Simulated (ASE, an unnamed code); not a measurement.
# Random rock-salt alloy of MnO and NiO (512 atoms): cheaper and dearer calculations compared

Aim: see how far forces, energy and pressure of random rock-salt alloy of MnO and NiO (512 atoms) move when the settings change, and what each change costs. A setting counts as converged where the r.m.s. difference of forces stays under 1 % of the r.m.s. force.

Method: Kohn-Sham DFT, PBE, PAW (set soft_2), plane waves, in the unnamed code.

Most raw output is cut from this account.

## Step 1: The starting structure

The cell holds 512 atoms: 96 Ni, 256 O and 160 Mn. Its edges and angles: a = 17.378 Å, b = 17.378 Å, c = 17.378 Å, α = 90.0°, β = 90.0°, γ = 90.0°. It derives from MnO (rock-salt) and NiO, repeated 4×4×4. Rock-salt MnO, 4 x 4 x 4 conventional cells, 96 of 256 Mn sites given to Ni at random (x = 0.375), lattice by Vegard's rule (a = 4.345 Å); not relaxed, displaced by a Gaussian of 0.02 Å.

What the set-up can't give: The host structure and its lattice constant were typed by rule, without a check against the phase diagram. Without a Hubbard term or exact exchange, open shells on Mn and Ni are likely too delocalised. Sampling is at Γ alone, for a cell whose shortest periodic width is 17 Å.

## Step 2: Plane-wave single point

The first run fixes the reference, at a cutoff of 420 eV.

Input file input.yaml:

```yaml
crystal:
  lattice:
    - [17.378, 0.0, 0.0]
    - [0.0, 17.378, 0.0]
    - [0.0, 0.0, 17.378]
  atoms:
    - { symbol: Ni, position: [0.99919, 0.99741, 0.99945], spin: -2.0 }
    - { symbol: O, position: [0.12645, 0.00049, 0.99952] }
    - { symbol: Mn, position: [0.00057, 0.12511, 0.12285], spin: 4.5 }
    - { symbol: O, position: [0.1261, 0.12593, 0.12446] }
    - { symbol: Mn, position: [0.1244, 0.99829, 0.12549], spin: -4.5 }
    - { symbol: O, position: [0.9997, 0.99906, 0.12649] }
    - { symbol: Ni, position: [0.12582, 0.12564, 0.00125], spin: 2.0 }
    - { symbol: O, position: [0.9993, 0.12548, 0.99594] }
    - { symbol: Ni, position: [0.00078, 0.99783, 0.25062], spin: 2.0 }
    - { symbol: O, position: [0.12361, 0.0019, 0.25004] }
    - { symbol: Ni, position: [0.99927, 0.12495, 0.3758], spin: 2.0 }
    - { symbol: O, position: [0.12372, 0.12373, 0.37576] }
    - { symbol: Mn, position: [0.12564, 0.001, 0.37511], spin: 4.5 }
    - { symbol: O, position: [0.99975, 9.0e-05, 0.37642] }
    - { symbol: Mn, position: [0.12327, 0.12427, 0.25149], spin: -4.5 }
    - { symbol: O, position: [0.9993, 0.12446, 0.25058] }
    - { symbol: Mn, position: [0.00083, 0.99995, 0.49993], spin: 4.5 }
    - { symbol: O, position: [0.12559, 0.00055, 0.49998] }
    - { symbol: Mn, position: [0.99947, 0.12493, 0.62346], spin: 4.5 }
    - { symbol: O, position: [0.12459, 0.12574, 0.62555] }
    - { symbol: Mn, position: [0.12466, 0.00185, 0.62507], spin: -4.5 }
    - { symbol: O, position: [0.99987, 0.99901, 0.62757] }
    - { symbol: Ni, position: [0.1246, 0.12424, 0.4993], spin: 2.0 }
    - { symbol: O, position: [0.00025, 0.12412, 0.50148] }
    - { symbol: Ni, position: [0.99905, 0.99883, 0.75062], spin: -2.0 }
    - { symbol: O, position: [0.12507, 0.00072, 0.74955] }
    - { symbol: Ni, position: [0.00113, 0.12536, 0.87521], spin: -2.0 }
    - { symbol: O, position: [0.12486, 0.12601, 0.87227] }
    - { symbol: Mn, position: [0.12237, 0.00156, 0.87619], spin: 4.5 }
    - { symbol: O, position: [0.9985, 0.00031, 0.87366] }
    - { symbol: Ni, position: [0.12424, 0.12433, 0.75011], spin: -2.0 }
    - { symbol: O, position: [1.0e-05, 0.12506, 0.74992] }
    [... 474 atom lines left out ...]
    - { symbol: Mn, position: [0.75109, 0.87595, 0.87689], spin: 4.5 }
    - { symbol: O, position: [0.87544, 0.87526, 0.87621] }
    - { symbol: Mn, position: [0.87417, 0.75108, 0.87294], spin: -4.5 }
    - { symbol: O, position: [0.75102, 0.75288, 0.8732] }
    - { symbol: Ni, position: [0.8757, 0.87554, 0.74942], spin: 2.0 }
    - { symbol: O, position: [0.74809, 0.87415, 0.74992] }
magnetization:
  spin_polarized: true
kpoints:
  mp_grid: { grid: [1, 1, 1] }
hamiltonian:
  xc: pbe
scf:
  occupations: { method: gaussian, width: 0.05 }
output:
  forces: true
  stress: true
  populations: true
  dos:
    method: { smearing: { sigma: 0.08 } }
    de: 0.1
    projected: { site_lists: { Mn: [Mn], Ni: [Ni], O: [O] } }
  eigenvalues: true
  write_density: true
  write_potential: true
  volumetric_format: npy
  elf: true
```

Command:

```sh
$ dft run input.yaml --threads 32 --pin off --max-ram 143360MiB --backend cuda --events-out ev --progress --plain --runs-dir out
```

The job ended after 92 s (1 × NVIDIA GB200 with 32 threads of Arm Neoverse V2, shared host; peak memory 5.5 GiB).

That memory is the host's; the program planned up to 70.2 GiB on the GPU. Forces of this run were stored rounded, and per-atom blocks of the log weren't kept.

The program notes that the stability of the SCF solution was not settled.

Numbers from this run:

```
free energy                             : -1329565.9878 eV
free energy per atom                    : -2596.8086 eV/atom
SCF cycles                              : 92
pressure                                : 0.4581 GPa
r.m.s. force component                  : 0.2565 eV/Å
longest force                           : 1.282 eV/Å
Fermi energy                            : 13.79 eV
levels partly filled by over 2 per cent : 30
total moment                            : -63.23 μB
absolute moment                         : 871.5 μB
spilling of the projection              : 0.005143
```

The r.m.s. force component of 0.26 eV/Å and the pressure of 0.46 GPa set the scale for the differences below.

## Step 3: RPW86 exchange with PBE correlation+rVV10

The model changes to rPW86 exchange with PBE correlation+rVV10: the semilocal functional is swapped along with the treatment of dispersion, so the differences belong to both.

This step: Kohn-Sham DFT, rPW86 exchange with PBE correlation+rVV10, PAW (set soft_2), plane waves (unnamed code).

input.yaml, as its differences from that of step 2:

```diff
@@ -12,3 +12,4 @@
 hamiltonian:
-  xc: pbe
+  xc: { exchange: rpw86, correlation: pbe }
+  dispersion: rvv10
 scf:
@@ -24,5 +25 @@
   eigenvalues: true
-  write_density: true
-  write_potential: true
-  volumetric_format: npy
-  elf: true
```

Run time: 93 s. Hardware: 1 × NVIDIA GB200 with 32 threads; peak memory 6.2 GiB.

That memory is the host's; the program planned up to 70.8 GiB on the GPU.

The program notes that starting moments were not kept.

Keys that differ from the reference: hamiltonian.dispersion = "rvv10", hamiltonian.xc removed, hamiltonian.xc.correlation = "pbe" and hamiltonian.xc.exchange = "rpw86".

Forces differ from the reference by 45 meV/Å r.m.s., 17 % of their size; the pressure by +2.2 GPa. The magnetic state differs (moment -50.4 against -63.2 μB), so this needn't be the setting's effect alone.

## Step 4: Cutoff 350 eV

A lower cutoff means fewer plane waves; the question is what that does to the forces. It goes from 420 to 350 eV.

This step: Kohn-Sham DFT, PBE, PAW (set soft_2), plane waves (unnamed code).

input.yaml, the sections that differ from step 3:

```yaml
hamiltonian:
  xc: pbe
output:
  forces: true
  stress: true
  populations: intrinsic
  dos:
    method: { smearing: { sigma: 0.1 } }
    de: 0.1
    projected: { site_lists: { Mn: [Mn], Ni: [Ni], O: [O] } }
  eigenvalues: true
basis:
  ecutwfc: "350 eV"
# crystal, magnetization, kpoints, scf: as in step 3
```

Wall time 72 s (1 × NVIDIA GB200 with 32 threads); peak memory 5.4 GiB.

That memory is the host's; the program planned up to 57.1 GiB on the GPU.

The program notes that the cutoff lies under the one recommended for these potentials.

Forces differ from the reference by 25 meV/Å r.m.s., 9.6 % of their size; the energy by +45 meV/atom and the pressure by +0.11 GPa. The magnetic state differs (moment -58.1 against -63.2 μB), so this needn't be the setting's effect alone.

## Step 5: Accuracy low

The program's preset is set to low. The cutoff stays at 420 eV, so this doesn't test the plane-wave basis.

input.yaml, as its differences from that of step 4:

```diff
@@ -24,3 +24,2 @@
   eigenvalues: true
-basis:
-  ecutwfc: "350 eV"
+accuracy: low
```

The job ended after 89 s (1 × NVIDIA GB200 with 32 threads; peak memory 5.6 GiB; 3.8 min of CPU time).

That memory is the host's; the program planned up to 70.2 GiB on the GPU.

Forces differ from the reference by 0 meV/Å r.m.s., 0 % of their size. The change had no effect here: energy, forces and cycles are those of the reference.

## Step 6: Functional BLYP

BLYP pairs Becke exchange with LYP correlation, a common choice for molecules and liquids; it tends to underbind solids.

This step: Kohn-Sham DFT, BLYP, PAW (set soft_2), plane waves (unnamed code).

input.yaml, the sections that differ from step 5:

```yaml
hamiltonian:
  xc: blyp
output:
  forces: true
  stress: true
  populations: true
  dos:
    method: { smearing: { sigma: 0.08 } }
    de: 0.1
    projected: { site_lists: { Mn: [Mn], Ni: [Ni], O: [O] } }
  eigenvalues: true
# crystal, magnetization, kpoints, scf: as in step 5
# accuracy: removed
```

It took 5.7 min on 1 × NVIDIA GB200 with 32 threads; peak memory 25 GiB; 23 min of CPU time.

That memory is the host's; the program planned up to 70.1 GiB on the GPU.

Forces differ from the reference by 51 meV/Å r.m.s., 20 % of their size; the pressure by +6.0 GPa. The magnetic state differs (moment -61.4 against -63.2 μB), so this needn't be the setting's effect alone.

## Step 7: All settings compared

Differences are against the plane-wave reference (Kohn-Sham DFT, PBE, PAW (set soft_2), plane waves), whose r.m.s. force component is 0.257 eV/Å. Energies are set beside the reference only for runs with its functional, potentials and electron count. The program adds a Pulay correction for the finite basis to its stress, so pressure follows the cutoff otherwise than in a code without one. Times are for 1 × NVIDIA GB200 with 32 threads of Arm Neoverse V2, shared host. The reference's time includes ELF and grids, which some other runs skip.

```
                                        run  Δ force, r.m.s. (meV/Å)  share of r.m.s. force (%)  Δ energy (meV/atom)  Δ pressure (GPa)  cycles     time  host memory (GiB)  planned on the GPU (GiB)  moment (μB)
                                  reference                        -                          -                    -                 -      92     92 s                5.5                        70        -63.2
rPW86 exchange with PBE correlation+rVV10 †                     44.7                       17.4                    -              2.17      90     93 s                6.2                        71        -50.4
                            cutoff 350 eV †                     24.6                       9.59                 44.7             0.113      95     72 s                5.4                        57        -58.1
                               accuracy low                        0                          0                    0                 0      92     89 s                5.6                        70        -63.2
                          functional BLYP †                     50.7                       19.8                    -              6.04      77  5.7 min                 25                        70        -61.4
```

† The run ended on another magnetic state or by a fallback minimiser, so its differences needn't be the setting's alone.

## Step 8: The reference in detail

The comparisons rest on this run, so its electronic structure is set out here.

Length of the force by element:

```
element  coordination  atoms  mean length of the force (eV/Å)  spread   least   most
     Mn           all    160                            0.591   0.251   0.165   1.28
     Ni           all     96                            0.304   0.121  0.0791  0.734
      O           all    256                            0.282   0.134  0.0222  0.723
```

Löwdin charges by element (they lack the spilled electrons, 0.057 e an atom on average):

```
element  coordination  atoms  mean charge (e)  spread  least    most
     Mn           all    160             1.18  0.0146   1.14    1.21
     Ni           all     96            0.977  0.0248  0.894    1.03
      O           all    256           -0.988  0.0153  -1.02  -0.944
```

Magnetic moments by element:

```
element  coordination  atoms  mean moment (μB)  spread   least   most
     Mn           all    160            -0.344    3.91   -4.01   4.00
     Ni           all     96            0.0226    1.36   -1.46   1.47
      O           all    256           -0.0105   0.102  -0.247  0.235
```

Density of states as counts of states in windows of 1 eV (from the Fermi level), total and some projections:

| from (eV) | to (eV) | total up | total down | Mn d | Ni d |
| --- | --- | --- | --- | --- | --- |
| -14 | -9 | 0.0 | 0.0 | 0.0 | 0.0 |
| -9 | -8 | 2.5 | 3.6 | 0.9 | 0.2 |
| -8 | -7 | 91.2 | 100.8 | 24.0 | 7.2 |
| -7 | -6 | 171.8 | 173.9 | 40.1 | 16.2 |
| -6 | -5 | 300.9 | 303.9 | 105.4 | 70.7 |
| -5 | -4 | 185.9 | 170.9 | 42.8 | 40.1 |
| -4 | -3 | 29.4 | 31.6 | 22.4 | 10.5 |
| -3 | -2 | 282.2 | 309.2 | 279.6 | 239.8 |
| -2 | -1 | 331.0 | 347.9 | 201.8 | 375.1 |
| -1 | 0 | 123.0 | 139.3 | 128.9 | 53.8 |
| 0 | 1 | 108.0 | 108.1 | 41.6 | 126.1 |
| 1 | 2 | 171.5 | 150.1 | 277.4 | 8.0 |
| 2 | 3 | 204.6 | 174.1 | 307.2 | 2.4 |
| 3 | 4 | 72.6 | 61.7 | 88.2 | 0.9 |
| 4 | 5 | 46.7 | 52.6 | 7.8 | 0.8 |

The curve was stored every 0.10 eV, coarse against its broadening of 0.08 eV, so these counts are rough.

Between -26 and -14 eV lie 512 more states.

The stored curve holds about 3611 of the 5664 electrons; the rest, give or take the few that broadening carries across the Fermi level, lie in deeper levels below its range.

Not all projections were asked for or kept, so they needn't add up to the total.

The levels nearest the highest filled one (over half full), pooled over k-points and spins:

```csv
level less the highest filled one (eV),occupation
-0.0256,0.783
-0.0191,0.725
-0.0111,0.645
-0.0079,0.611
-0.005,0.579
0,0.523
0.0027,0.493
0.0099,0.412
0.0182,0.324
0.0197,0.309
0.0246,0.261
0.0267,0.243
```

Mean Löwdin charges: Mn +1.18, Ni +0.98, O -0.99 e (they miss 0.51 % of the electrons, so they add up to more than the cell's charge). The cell holds a total moment of -63.2 μB, from site moments of up to 4.0 μB that point both ways; no search proves this magnetic order the lowest.

## Step 9: Distances and neighbours

Bonds and neighbours are counted at the geometry of the runs.

Density 5.86 g/cm³, 10.25 Å³ an atom.

Pair distribution functions g(r), in bins of 0.2 Å:

| r (Å) | total | O-O | O-Mn | O-Ni | Mn-Mn | Mn-Ni | Ni-Ni |
| --- | --- | --- | --- | --- | --- | --- | --- |
| 2.00 | 0.02 | 0.00 | 0.04 | 0.04 | 0.00 | 0.00 | 0.00 |
| 2.20 | 5.16 | 0.00 | 10.36 | 10.33 | 0.00 | 0.00 | 0.00 |
| 2.40 | 0.00 | 0.00 | 0.00 | 0.00 | 0.00 | 0.00 | 0.00 |
| 2.60 | 0.00 | 0.00 | 0.00 | 0.00 | 0.00 | 0.00 | 0.00 |
| 2.80 | 0.00 | 0.00 | 0.00 | 0.00 | 0.00 | 0.00 | 0.00 |
| 3.00 | 4.41 | 8.84 | 0.00 | 0.00 | 8.84 | 8.75 | 8.85 |
| 3.20 | 0.78 | 1.53 | 0.00 | 0.00 | 1.58 | 1.50 | 1.72 |
| 3.40 | 0.00 | 0.00 | 0.00 | 0.00 | 0.00 | 0.00 | 0.00 |
| 3.60 | 0.02 | 0.00 | 0.05 | 0.03 | 0.00 | 0.00 | 0.00 |
| 3.80 | 2.28 | 0.00 | 4.56 | 4.58 | 0.00 | 0.00 | 0.00 |
| 4.00 | 0.00 | 0.00 | 0.00 | 0.00 | 0.00 | 0.00 | 0.00 |
| 4.20 | 0.07 | 0.15 | 0.00 | 0.00 | 0.18 | 0.12 | 0.07 |
| 4.40 | 1.23 | 2.44 | 0.00 | 0.00 | 2.40 | 2.50 | 2.46 |
| 4.60 | 0.00 | 0.00 | 0.00 | 0.00 | 0.00 | 0.00 | 0.00 |
| 4.80 | 3.92 | 0.00 | 7.84 | 7.80 | 0.00 | 0.00 | 0.00 |
| 5.00 | 0.23 | 0.00 | 0.44 | 0.52 | 0.00 | 0.00 | 0.00 |
| 5.20 | 0.79 | 1.56 | 0.00 | 0.00 | 1.56 | 1.58 | 1.61 |
| 5.40 | 2.67 | 5.36 | 0.00 | 0.00 | 5.27 | 5.45 | 5.15 |
| 5.60 | 0.00 | 0.00 | 0.00 | 0.00 | 0.00 | 0.00 | 0.00 |
| 5.80 | 0.00 | 0.00 | 0.00 | 0.00 | 0.00 | 0.00 | 0.00 |
| 6.00 | 0.07 | 0.16 | 0.00 | 0.00 | 0.12 | 0.14 | 0.15 |
| 6.20 | 1.22 | 2.44 | 0.00 | 0.00 | 2.44 | 2.52 | 2.34 |
| 6.40 | 0.79 | 0.00 | 1.63 | 1.47 | 0.00 | 0.00 | 0.00 |
| 6.60 | 2.09 | 0.00 | 4.14 | 4.29 | 0.00 | 0.00 | 0.00 |
| 6.80 | 1.80 | 3.61 | 0.00 | 0.00 | 3.56 | 3.70 | 3.36 |
| 7.00 | 0.27 | 0.54 | 0.00 | 0.00 | 0.53 | 0.56 | 0.59 |
| 7.20 | 1.88 | 0.00 | 3.77 | 3.77 | 0.00 | 0.00 | 0.00 |
| 7.40 | 0.10 | 0.19 | 0.00 | 0.00 | 0.22 | 0.19 | 0.28 |

Bonds by pair of elements; cutoffs follow the first minimum of g(r), held within bounds set by covalent radii, and pairs that aren't listed don't count as bonded:

| pair A-B | cutoff (Å) | bonds | mean length (Å) | spread (Å) | shortest (Å) | B about A | A about B |
| --- | --- | --- | --- | --- | --- | --- | --- |
| O-Mn | 2.62 | 960 | 2.17 | 0.027 | 2.09 | 3.75 | 6 |
| O-Ni | 2.62 | 576 | 2.17 | 0.028 | 2.09 | 2.25 | 6 |

How many atoms have how many bonded neighbours:

```
element  mean    6
     Mn     6  160
     Ni     6   96
      O     6  256
```

For some of the pairs, g(r) has its first main peak near 3.07 Å (O-O), 2.17 Å (O-Mn), 2.17 Å (O-Ni), 3.07 Å (Mn-Mn), 3.07 Å (Mn-Ni) and 3.07 Å (Ni-Ni). Counting bonds as in the table, all Mn atoms have 6, all Ni atoms have 6 and all O atoms have 6 bonded neighbours.

A closer look about Mn223, which bears the longest force: 8 atoms, nearest first, numbered in the order of the input, with positions taken from that point.

| atom | x | y | z | distance (Å) | bonds | Löwdin charge (e) | moment (μB) | Fx | Fy | Fz (eV/Å) |
| --- | --- | --- | --- | --- | --- | --- | --- | --- | --- | --- |
| Mn223 | 0.00 | 0.00 | 0.00 | 0.00 | 6 | 1.16 | 3.95 | -0.02 | 1.28 | 0.08 |
| O352 | 2.15 | 0.03 | -0.02 | 2.15 | 6 | -1.00 | 0.10 | 0.03 | 0.17 | 0.16 |
| O220 | 0.01 | 0.03 | 2.16 | 2.16 | 6 | -1.00 | -0.07 | -0.16 | -0.15 | -0.07 |
| O218 | -0.01 | -2.17 | 0.02 | 2.17 | 6 | -1.02 | 0.23 | -0.19 | 0.18 | -0.10 |
| O224 | -2.18 | 0.03 | 0.00 | 2.18 | 6 | -0.99 | -0.09 | 0.10 | -0.18 | 0.01 |
| O212 | -0.05 | 0.02 | -2.20 | 2.20 | 6 | -1.01 | 0.16 | 0.18 | -0.12 | 0.21 |
| O250 | -0.02 | 2.23 | -0.02 | 2.23 | 6 | -0.97 | 0.07 | 0.12 | -0.34 | 0.15 |
| Mn221 | -0.02 | -2.12 | 2.14 | 3.02 | 6 | 1.17 | 3.91 | 0.24 | -0.05 | 0.79 |

The column of bonds counts only the pairs O-Mn within 2.62 Å, O-Ni within 2.62 Å; other neighbours, such as metal atoms beside each other in a compound, aren't counted, and periodic images can show an atom twice.

## Step 10: What came out

- free energy per atom: -2596.8086 eV/atom
- density: 5.86 g/cm³
- pressure: 0.4581 GPa
- r.m.s. force component: 0.2565 eV/Å
- wall time of the 5 DFT runs: 11 min

In words: No finished run tests a higher cutoff or a denser k-mesh on its own, so convergence there is open, and in a cell without a clear gap sampling can be the largest error. Cutoff 350 eV (9.6 %) changed the magnetic state too, but an energy error of 45 meV/atom shows a basis that is too small in any case. RPW86 exchange with PBE correlation+rVV10 (17 %) and functional BLYP (20 %) can't be judged, since the magnetic state or the way of reaching it differed too. Accuracy low had no effect here: forces stay within 0.002 meV/Å and the energy within 0.002 meV/atom.

30 levels are partly filled, by over 2 % (at Γ alone): no clear gap opens at this level. The cell holds a total moment of -63.2 μB, from site moments of up to 4.0 μB that point both ways; no search proves this magnetic order the lowest. Counting bonds as in the table, all Mn atoms have 6, all Ni atoms have 6 and all O atoms have 6 bonded neighbours.

Caveats: The geometry was built by rule, was displaced at random and isn't relaxed at this level: its force components are 0.26 eV/Å r.m.s. The run was spin polarised, started with 122 moments up and 134 down in a pattern of our own, ending at -63.2 μB in the cell; that starting order needn't be the real material's, and it bears on forces, charges and levels.

[Logs are printed without paths, hosts, clocks, repeated set-up lines and the standing remarks that a program may print on its own settings, such as how far it seeks lower states.]

[Hosts, paths, dates, database ids (printed as entryN), source tags and the programs' standing remarks are cut or masked in the printed files.]
